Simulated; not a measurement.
# W2CO2 monolayer: following an unstable mode

Wanted: the energy along a soft mode of W2CO2 monolayer and the structure at the end.

Main program and level: unnamed code; DFT PBE, scalar-relativistic, plane waves, PAW.

## (1) The starting structure

The cell holds 5 atoms: 1 C, 2 W and 2 O. Cell: a = 3.113 Å, b = 3.113 Å, c = 32.600 Å, α = 90.0°, β = 90.0°, γ = 120.0°. Vacuum lies along c.

## (2) Phonons on a q mesh

The cell comes from relaxations at this level that are not shown. Stability and thermal properties need the whole zone. Linear response on a 4×4×1 q mesh gives force constants as far as a supercell of that size would.

input.yaml reads:

```yaml
crystal:
  lattice:
    - [3.112564471, 0.0, 0.0]
    - [-1.5562822355, 2.6955599028, 0.0]
    - [0.0, 0.0, 32.6]
  atoms:
    - { symbol: C, position: [0.0, 0.0, 0.3067484663] }
    - { symbol: W, position: [0.3333333333, 0.6666666667, 0.3406255946] }
    - { symbol: W, position: [0.6666666667, 0.3333333333, 0.2728713379] }
    - { symbol: O, position: [0.6666666667, 0.3333333333, 0.3754018262] }
    - { symbol: O, position: [0.3333333333, 0.6666666667, 0.2380951064] }
  periodic: [true, true, false]
kpoints:
  mp_grid: { grid: [20, 20, 1] }
hamiltonian:
  xc: pbe
scf:
  occupations: { method: methfessel_paxton, width: 0.15 }
output:
  eigenvalues: true
phonons:
  method: dfpt
  qmesh: [4, 4, 1]
  temperatures: { t_max: 1000, t_step: 50 }
  qpath:
    path:
      - [0.0, 0.0, 0.0]
      - [0.5, 0.0, 0.0]
      - [0.33333333, 0.33333333, 0.0]
      - [0.0, 0.0, 0.0]
    npoints: 10
```

Command:

```
dft run input.yaml --threads 8 --pin off --max-ram 14336MiB --backend cpu --events-out ev --progress --plain --runs-dir out
```

Numbers of over 12 decimals in the logs are rounded to 6 here.

Output:

```text
Warning: crystal.symmetry: narrowed to the stabiliser of the run's FFT grids — unitary ops 12 → 6. A phonons.method: dfpt run fills in the rows of the dynamical matrix that it does not solve by its symmetry operations, which is exact only for operations that map its FFT grids onto themselves: filled in by any other, the frequencies could depend on the order in which like atoms are typed, or, by more than the grids' own error, on where the crystal sits among the grids' points. Excluded: 6 operations. The run can therefore solve more perturbations, solve them on more k-points, or both, and cost more. [rest of the remark cut]
Engine: dft, aarch64-unknown-linux-gnu
Pseudopotentials: kind: paw
Pseudopotential: C, paw, valence charge 4, recommended cutoff 420 eV (normal), C.paw
Pseudopotential: W, paw, valence charge 14, recommended cutoff 420 eV (normal), W.paw
Pseudopotential: O, paw, valence charge 6, recommended cutoff 420 eV (normal), O.paw
Functional definition: PBE
  parameter kappa = 0.804
  parameter beta = 0.066725
  exchange = pbe_x(kappa = kappa, mu = beta*pi^2/3)
  correlation = pbe_c(beta = beta)
Crystal: 5 atoms, lattice volume = 273.517 Å³
Basis set: ecut = 420 eV, 5317 PW (Γ), exchange–correlation on 48×48×450 points (8 copies of the dense FFT grid, shifted against one another)
Bands: 27, of which v1, the nominal top of the filled ones, is band 22 counted from 1 (21 counted from 0)
Symmetry: 12 space group operations
k-points: 44 of 400 (irreducible under 6 space group operations, time reversal used)
Non-local potential: C, projectors of the file, l = 0: 2, l = 1: 2, l = 2: 1
Non-local potential: W, projectors of the file, l = 0: 3, l = 1: 2, l = 2: 2, l = 3: 1
Non-local potential: O, projectors of the file, l = 0: 2, l = 1: 2, l = 2: 1
PAW form: soft (Blöchl's): semilocal exchange-correlation on the pseudo side does not see the compensation charge
PAW one-centre angular grid: C, 110 points (default); XC on 64 Gauss nodes
PAW one-centre angular grid: W, 590 points (default); XC on 64 Gauss nodes
PAW one-centre angular grid: O, 110 points (default); XC on 64 Gauss nodes
Initial density: superposition of atomic densities (neutral atoms: chi_scale 0, normalization atom), corrected by the library's trained network
Initial wavefunctions: pseudopotential atomic-orbital guess
Functional: x = pbe(κ = 0.804, μ = 0.219515), c = pbe(β = 0.066725)
SCF iter   1: F=—  HF=-22154.794105 eV  |F-HF|=—  |Δ(HF+E_count)|=         —  Δρ=5.22e-3  dr2=7.47e-2  ethr=1.77e-3  ⟨swp⟩=13.1  Hψ=9521  notcnv=0
preconditioner: auto → LDOS  [metal: Δε(μ)=0.012 eV  Ē_g=9.381 eV  σ=0.150 eV  W_gap=0.07  n_scr=20 (ndim 8)  ℏωp=11.9 eV  f_vac=0.780  D(μ)=1.72/eV (n_scr^D=10)  β→1.0]
SCF iter   2: F=—  HF=-22154.798882 eV  |F-HF|=—  |Δ(HF+E_count)|=   4.78e-3  S|Δr|=    0.00e0  Δρ=4.33e-3  dr2=4.68e-2  ethr=1.70e-4  ⟨swp⟩=3.8  Hψ=3755  notcnv=0  defer=7
SCF iter   3: F=—  HF=-22154.787540 eV  |F-HF|=—  |Δ(HF+E_count)|=   1.13e-2  S|Δr|=    0.00e0  Δρ=6.24e-4  dr2=8.05e-4  ethr=1.06e-4  ⟨swp⟩=3.0  Hψ=2437  notcnv=0  defer=7
SCF iter   4: F=—  HF=-22154.787933 eV  |F-HF|=—  |Δ(HF+E_count)|=   3.94e-4  S|Δr|=    0.00e0  Δρ=2.07e-4  dr2=1.23e-4  ethr=1.83e-6  ⟨swp⟩=3.2  Hψ=2805  notcnv=0  defer=7
SCF iter   5: F=—  HF=-22154.787896 eV  |F-HF|=—  |Δ(HF+E_count)|=   3.68e-5  S|Δr|=    0.00e0  Δρ=6.27e-5  dr2=6.27e-6  ethr=2.81e-7  ⟨swp⟩=3.3  Hψ=2726  notcnv=0  defer=7
SCF iter   6: F=—  HF=-22154.787900 eV  |F-HF|=—  |Δ(HF+E_count)|=   3.86e-6  S|Δr|=    0.00e0  Δρ=1.46e-5  dr2=5.00e-7  ethr=1.43e-8  ⟨swp⟩=3.6  Hψ=2907  notcnv=0  defer=7
SCF iter   7: F=—  HF=-22154.787716 eV  |F-HF|=—  |Δ(HF+E_count)|=   1.85e-4  S|Δr|=    0.00e0  Δρ=3.41e-6  dr2=2.73e-8  ethr=1.14e-9  ⟨swp⟩=3.5  Hψ=2804  notcnv=0  defer=2
SCF iter   8: F=—  HF=-22154.787716 eV  |F-HF|=—  |Δ(HF+E_count)|=   7.66e-8  S|Δr|=    0.00e0  Δρ=4.62e-7  dr2=5.68e-10  ethr=6.21e-11  ⟨swp⟩=3.6  Hψ=2919  notcnv=0  defer=2
SCF iter   9: F=—  HF=-22154.787716 eV  |F-HF|=—  |Δ(HF+E_count)|=   2.78e-9  S|Δr|=    0.00e0  Δρ=1.28e-7  dr2=4.43e-11  ethr=1.29e-12  ⟨swp⟩=4.0  Hψ=3232  notcnv=0  defer=2
SCF iter  10: F=-22154.787716 eV  HF=-22154.787716 eV  |F-HF|=2.55e-11  |Δ(HF+E_count)|=  1.31e-10  S|Δr|=    0.00e0  Δρ=2.67e-8  dr2=1.63e-12  ethr=1.00e-12  ⟨swp⟩=18.5  Hψ=11433  notcnv=0
SCF 1 converged in 10 iterations: F = -22154.787716 eV  dr2 = 1.63e-12
  greatest PAW one-centre occupation: 1.000 electrons in one spin orbital (limit 2), on the W atom at site 2 (counted from 0), in its partial waves of l = 0
phonons: the bands overlap, so this run is a metal and interpolates without the dipole-dipole term. If the crystal is really an insulator or semiconductor, its LO-TO splitting is missing
NSCF: frozen V_eff on 44 k-points
NSCF: frozen V_eff on 111 k-points
DFPT response loops at q = (0, 0, 0) (fractional): preconditioner auto → none (partly filled bands, converged f_vac=0.778); β = 0.50; Broyden in place of MSR1
NSCF: frozen V_eff on 420 k-points
DFPT response loops at q = (0, 0.25, 0) (fractional): mixed as the last ones told, above
NSCF: frozen V_eff on 222 k-points
DFPT response loops at q = (0, -0.5, 0) (fractional): mixed as the last ones told, above
NSCF: frozen V_eff on 800 k-points
DFPT response loops at q = (0.25, 0.25, 0) (fractional): mixed as the last ones told, above
SCF converged after 10 iterations
Stability not checked: this state was not tested for a lower state beside it, because cold or Methfessel-Paxton smearing, or corrected tetrahedra, fill the levels in a way that the test cannot read (fill_not_monotonic; see scf.lower_state_search)
Free energy (F): -22154.787716 eV
Harris-Foulkes:  -22154.787716 eV  (|F-HF|=2.55e-11)
Internal energy: -22154.785502 eV  (E = F + TS)
E sigma→0 (E₀):  -22154.787162 eV
Entropy (-TS):   -0.002213 eV (-0.443 meV/atom)
Fermi energy:    -5.890397 eV
--- Per-component energies (eV) ---
  E_band       = -1253.748360
  E_kinetic    = 1341.825510
  E_local      = -135279.790557  (includes V_loc(G=0)·N_el)
  E_nonlocal   = 121.792114
  E_hartree    = 66807.443395
  E_xc         = -729.985375
  E_vxc        = -726.022789  (∫ρ·V_xc dr)
  E_paw        = -17538.914240  (= ΣΔE_a)
  E_vpaw       = -326.444194  (= ΣTr[D̂ρ^β])
  E_aug_tail   = 0.004704  (compensation charges beyond the density's cutoff)
  E_ewald      = 63122.838947
  E_smearing   = -0.002213  (= −TS)
  E_closure    = 0.000000  (closes the sum)
  Σ components = -22154.787716   (vs F -22154.787716, Δ=0.00e0)
--- Band table (eV; the first three rows and the last of 44) ---
  k-point 0: bands = [... 18 lower, -8.6859, -8.6859, -8.4401, -8.4401, -6.6459, -5.1720, -5.1720, -4.4227, ... 1 higher]
  k-point 1: bands = [... 18 lower, -9.0503, -8.7141, -8.1572, -8.0719, -6.6219, -5.1335, -5.1315, -4.3707, ... 1 higher]
  k-point 2: bands = [... 18 lower, -9.4714, -8.6365, -8.0269, -7.6380, -6.4934, -5.0345, -5.0075, -4.2154, ... 1 higher]
  k-point 43: bands = [... 18 lower, -10.5537, -10.2460, -6.7785, -6.3587, -6.3524, -4.0557, -4.0007, -3.3358, ... 1 higher]
--- Phonons (Γ-DFPT): 10 representative perturbations + reference (Σ response iterations 52) ---
  ASR residual: 3.142e-5 → 0.000e0 eV/Å²; symmetrization residual: 5.389e-6 eV/Å²
  The last average, over the group as it would stand without the narrowing to the FFT grids, took up to 1.415e-6 eV/Å² of the zone centre's force constants
  ASR residual per site (eV/Å²): 1.58e-5 3.14e-5 2.91e-5 1.23e-5 1.23e-5
  Γ frequencies (cm⁻¹): 0.00 0.00 0.00 129.27 129.27 218.47 315.43 315.43 348.27 348.27 516.78 533.00 635.99 777.39 777.39
--- Phonons (arbitrary-q DFPT): 4 irreducible q on the 4×4×1 mesh ---
  q = [0.0000, 0.0000, 0.0000] (star 1, of the zone-centre solve; hermiticity 3.36e-7, symmetrization 1.38e-13, taken by the last average 4.41e-8): -0.00 -0.00 -0.00 129.27 129.27 218.47 315.43 315.43 348.27 348.27 516.78 533.00 635.99 777.39 777.39
  q = [0.0000, 0.2500, 0.0000] (star 6, 15 solved perturbations on 210 of 400 k-point pairs; hermiticity 5.28e-7, symmetrization 5.25e-11, taken by the last average 2.22e-7): -65.07 -52.50 66.67 104.59 116.25 185.86 316.54 328.78 353.62 387.59 485.14 504.36 645.45 778.27 781.15
  q = [0.0000, -0.5000, 0.0000] (star 3, 15 solved perturbations on 111 of 400 k-point pairs; hermiticity 4.97e-7, symmetrization 6.17e-11, taken by the last average 7.41e-8): -89.64 -81.52 91.50 118.18 124.43 202.88 337.04 344.70 384.52 390.26 469.20 476.58 647.65 762.84 770.11
  q = [0.2500, 0.2500, 0.0000] (star 6, 10 solved perturbations in 3050 linear systems a pass and spin channel, the states on 400 of 400 k-point pairs; hermiticity 4.22e-7, symmetrization 7.18e-11, taken by the last average 1.68e-7): -131.81 -48.19 60.88 113.65 137.97 198.97 319.11 363.13 374.74 382.12 468.23 473.42 639.71 766.40 787.00
  sum rule: each row above includes the acoustic sum rule's correction from the zone centre's row sums; it moved no ω² by more than (0.60 cm⁻¹)²
  mesh force constants: q→R imaginary residual 5.80e-18; ASR residual 3.142e-5 → 0.000e0 eV/Å²; symmetrization residual 2.842e-14 eV/Å²
  interpolated dispersion: 31 rows × 15 modes
  density of states and harmonic sums: on the 24×24×1 q-mesh, interpolated from the force constants of a 4×4×1 supercell (no non-analytic term)
  largest difference from the sums on the solved wave vectors: F 7.50e-2 eV, S 9.34e-5 and C_V 1.91e-5 eV/K
  zero-point energy: 0.314852 eV/cell   skipped modes (ω ≤ 0): 115, of them read as no rigid motion or as one in doubt: 112 (1.844e0 modes/cell left out, lowest -131.81 cm⁻¹)   left out of the sums: 1.23e-1 of the cell's modes: C_V's classical limit lies that fraction below 3 k_B per atom; for a crystal, a wire or a layer, F and S can be off by more, and a phonons.interpolated_qmesh denser along its periods is the remedy for the sampling
```

It took 15 min on 8 threads of Arm Neoverse V2, shared host; peak memory 5.7 GiB; 1.9 h of CPU time.

The column dr2 measures how far the density is from self-consistency, as an energy; F and HF (Harris–Foulkes) agree once it is small.

Numbers from this step:

- gap on the k-mesh: 0 eV
- sum-rule residual before enforcement: 3.14e-5 eV/Å²
- lowest frequency on the path: -132.8 cm⁻¹
- point group: -3m
- highest frequency on the path or at a solved wavevector: 787.6 cm⁻¹
- area per atom: 1.678 Å²
- highest optical mode at the zone centre (no LO-TO term): 777.4 cm⁻¹
- lowest optical zone-centre mode: 129.3 cm⁻¹
- lowest mode on the q mesh (acoustic modes at Γ apart): -131.8 cm⁻¹

Frequencies (cm⁻¹) solved at each irreducible wavevector; negative means imaginary. Frequencies by wavevector, by row:

| q in reciprocal lattice units | star | mode 1 | mode 2 | mode 3 | mode 4 | mode 13 | mode 14 | mode 15 |
| --- | --- | --- | --- | --- | --- | --- | --- | --- |
| 0 0 0 | 1 | 0 | 0 | 0 | 129.3 | 636 | 777.4 | 777.4 |
| 0 0.25 0 | 6 | -65.1 | -52.5 | 66.7 | 104.6 | 645.5 | 778.3 | 781.1 |
| 0 -0.5 0 | 3 | -89.6 | -81.5 | 91.5 | 118.2 | 647.6 | 762.8 | 770.1 |
| 0.25 0.25 0 | 6 | -131.8 | -48.2 | 60.9 | 113.7 | 639.7 | 766.4 | 787 |

Interpolated from a 4×4×1 q mesh. Phonon branches along the path, in cm⁻¹:

| point | branch 1 | branch 2 | branch 3 | branch 4 | branch 12 | branch 13 | branch 14 | branch 15 |
| --- | --- | --- | --- | --- | --- | --- | --- | --- |
| Γ | 0 | 0 | 0 | 129 | 533 | 636 | 777 | 777 |
| halfway | -65 | -52 | 67 | 105 | 504 | 645 | 778 | 781 |
| M | -90 | -82 | 92 | 118 | 477 | 648 | 763 | 770 |
| halfway | -107 | -84 | 72 | 122 | 470 | 641 | 767 | 779 |
| K | -80 | -80 | -69 | 136 | 465 | 634 | 778 | 778 |
| halfway | -110 | 49 | 52 | 101 | 490 | 645 | 774 | 786 |
| Γ | 0 | 0 | 0 | 129 | 533 | 636 | 777 | 777 |

Symmetry leaves 4 wavevectors to solve. The lowest mode among them, the acoustic zeros apart, lies at q = (0.25, 0.25, 0) and is imaginary, 131.8i cm⁻¹, so the energy falls along it.

## (3) The mode frozen in, largest atomic shift 0 Å

The mode followed lies at q = (0, -0.5, 0) with frequency 89.6i cm⁻¹, one of the unstable modes though not the softest. At small amplitude the distorted cell has space group no. 11 by a symmetry search on the positions. The undistorted cell that holds it gives the zero of energy on the same k mesh.

System of this step: W2CO2 monolayer. The cell holds 10 atoms: 2 C, 4 W and 4 O. Its edges and angles: a = 3.113 Å, b = 5.391 Å, c = 32.600 Å, α = 90.0°, β = 90.0°, γ = 90.0°. It derives from W2CO2. Vacuum lies along c.

input.yaml reads:

```yaml
crystal:
  lattice:
    - [3.112564471, 0.0, 0.0]
    - [0.0, 5.3911198055, 0.0]
    - [0.0, 0.0, 32.6]
  atoms:
    - { symbol: C, position: [0.0, 0.0, 0.3067484663] }
    - { symbol: C, position: [0.5, 0.5, 0.3067484663] }
    - { symbol: W, position: [0.0, 0.3333333333, 0.3406255946] }
    - { symbol: W, position: [0.5, 0.8333333333, 0.3406255946] }
    - { symbol: W, position: [0.5, 0.1666666667, 0.2728713379] }
    - { symbol: W, position: [0.0, 0.6666666667, 0.2728713379] }
    - { symbol: O, position: [0.5, 0.1666666667, 0.3754018262] }
    - { symbol: O, position: [0.0, 0.6666666667, 0.3754018262] }
    - { symbol: O, position: [0.0, 0.3333333333, 0.2380951064] }
    - { symbol: O, position: [0.5, 0.8333333333, 0.2380951064] }
  periodic: [true, true, false]
kpoints:
  mp_grid: { grid: [12, 8, 1] }
hamiltonian:
  xc: pbe
scf:
  occupations: { method: methfessel_paxton, width: 0.15 }
output:
  forces: true
  stress: true
  eigenvalues: true
```

Output:

```text
[...]
Crystal: 10 atoms, lattice volume = 547.035 Å³
Basis set: ecut = 420 eV, 10697 PW (Γ), exchange–correlation on 48×80×450 points (8 copies of the dense FFT grid, shifted against one another)
Bands: 54, of which v1, the nominal top of the filled ones, is band 44 counted from 1 (43 counted from 0)
Symmetry: 8 space group operations
[...]
k-points: 35 of 96
[...]
k-point 0: bands = [... 40 lower, -8.5742, -8.4398, -8.4389, -6.6462, -5.3394, -5.2532, -5.1722, -5.1704, ... 6 higher]
  k-point 1: bands = [... 40 lower, -8.5880, -8.1017, -7.9596, -6.6024, -5.4680, -5.2225, -5.1113, -5.1094, ... 6 higher]
  k-point 2: bands = [... 40 lower, -8.5792, -8.0323, -7.4396, -6.3768, -5.7964, -5.1709, -4.9790, -4.9066, ... 6 higher]
  k-point 34: bands = [... 40 lower, -8.5735, -8.5735, -5.3394, -5.3394, -5.2546, -5.2546, -4.2213, -4.2213, ... 6 higher]
[key lines of the parts left out:]
SCF converged after 8 iterations
Free energy (F): -44309.581208 eV
Fermi energy:    -5.861323 eV
P = ½ c Tr σ = -0.1360 N/m
```

It took 8.9 s on 8 threads; peak memory 2.1 GiB.

This step gave:

```
energy from the undistorted cell : 0 meV/atom
```

## (4) The mode frozen in, largest atomic shift 0.14 Å

The atoms are moved along the unstable eigenvector, the largest shift by 0.14 Å, with the cell fixed.

input.yaml reads:

```yaml
crystal:
  lattice:
    - [3.112564471, 0.0, 0.0]
    - [0.0, 5.3911198055, 0.0]
    - [0.0, 0.0, 32.6]
  atoms:
    - { symbol: C, position: [0.0, 0.0065859764, 0.3109025404] }
    - { symbol: C, position: [0.5, 0.4934140236, 0.3025943922] }
    - { symbol: W, position: [0.0, 0.3513185985, 0.3405207059] }
    - { symbol: W, position: [0.5, 0.8153480681, 0.3407304834] }
    - { symbol: W, position: [0.5, 0.1486814015, 0.2729762267] }
    - { symbol: W, position: [0.0, 0.6846519319, 0.2727664491] }
    - { symbol: O, position: [0.5, 0.1702503613, 0.3728436402] }
    - { symbol: O, position: [0.0, 0.6630829721, 0.3779600121] }
    - { symbol: O, position: [0.0, 0.3297496387, 0.2406532923] }
    - { symbol: O, position: [0.5, 0.8369170279, 0.2355369204] }
  periodic: [true, true, false]
kpoints:
  mp_grid: { grid: [12, 8, 1] }
hamiltonian:
  xc: pbe
scf:
  occupations: { method: methfessel_paxton, width: 0.15 }
output:
  forces: true
  stress: true
  eigenvalues: true
```

Output:

```text
[...]
Crystal: 10 atoms, lattice volume = 547.035 Å³
Basis set: ecut = 420 eV, 10697 PW (Γ), exchange–correlation on 48×80×450 points (8 copies of the dense FFT grid, shifted against one another)
Bands: 54, of which v1, the nominal top of the filled ones, is band 44 counted from 1 (43 counted from 0)
Symmetry: 4 space group operations
[...]
k-points: 35 of 96
[...]
k-point 0: bands = [... 40 lower, -8.4203, -8.3058, -8.2828, -6.7985, -5.3870, -5.3136, -5.2811, -5.1125, ... 6 higher]
  k-point 1: bands = [... 40 lower, -8.3159, -8.0204, -8.0145, -6.7797, -5.5535, -5.4600, -5.1269, -5.0563, ... 6 higher]
  k-point 2: bands = [... 40 lower, -8.4124, -7.8619, -7.5659, -6.6028, -5.9421, -5.5742, -5.0827, -4.9152, ... 6 higher]
  k-point 34: bands = [... 40 lower, -8.4111, -8.4111, -5.3983, -5.3983, -5.3086, -5.3086, -4.5405, -4.5405, ... 6 higher]
[key lines of the parts left out:]
SCF converged after 8 iterations
Free energy (F): -44309.616029 eV
Fermi energy:    -6.057587 eV
P = ½ c Tr σ = -1.3625 N/m
```

The job ended after 8.7 s (8 threads; peak memory 2.1 GiB).

Numbers from this step:

```yaml
energy_from_the_undistorted_cell: -3.503 meV/atom
```

The energy, extrapolated to zero smearing, is -3.50 meV/atom against the undistorted cell.

## (5) Energy along the mode, all amplitudes (two of the runs are shown above)

An imaginary frequency means negative curvature, so the energy should fall and then rise again as anharmonic terms take over.

This step gave:

* depth at the lowest point sampled: 3.503 meV/atom
* largest atomic shift at that point: 0.14 Å

Table of energy from the parent by largest atomic shift:

| largest atomic shift (Å) | energy from the parent (meV/atom) |
| --- | --- |
| 0.0000 | 0 |
| 0.0400 | -0.858 |
| 0.0800 | -2.73 |
| 0.1400 | -3.50 |
| 0.2200 | 14.2 |

Displacement at unit largest shift by atom:

| atom | x (Å) | y (Å) | z (Å) | size |
| --- | --- | --- | --- | --- |
| C1 | 0.000 | 0.254 | 0.967 | 1.000 |
| C2 | 0.000 | -0.254 | -0.967 | 1.000 |
| W3 | 0.000 | 0.693 | -0.024 | 0.693 |
| W4 | 0.000 | -0.693 | 0.024 | 0.693 |
| W5 | 0.000 | -0.693 | 0.024 | 0.693 |
| W6 | 0.000 | 0.693 | -0.024 | 0.693 |
| O7 | 0.000 | 0.138 | -0.596 | 0.612 |
| O8 | 0.000 | -0.138 | 0.596 | 0.612 |
| O9 | 0.000 | -0.138 | 0.596 | 0.612 |
| O10 | 0.000 | 0.138 | -0.596 | 0.612 |

The lowest of the steps tried is at 0.14 Å, 3.50 meV/atom below the parent; the bottom of the well need not coincide with a step.

(Continued in part 2 of 2.)

[Logs are printed without paths, hosts, clocks, repeated set-up lines and the standing remarks that a program may print on its own settings, such as how far it seeks lower states.]

[Hosts, paths, dates, database ids (printed as entryN), source tags and the programs' standing remarks are cut or masked in the printed files.]
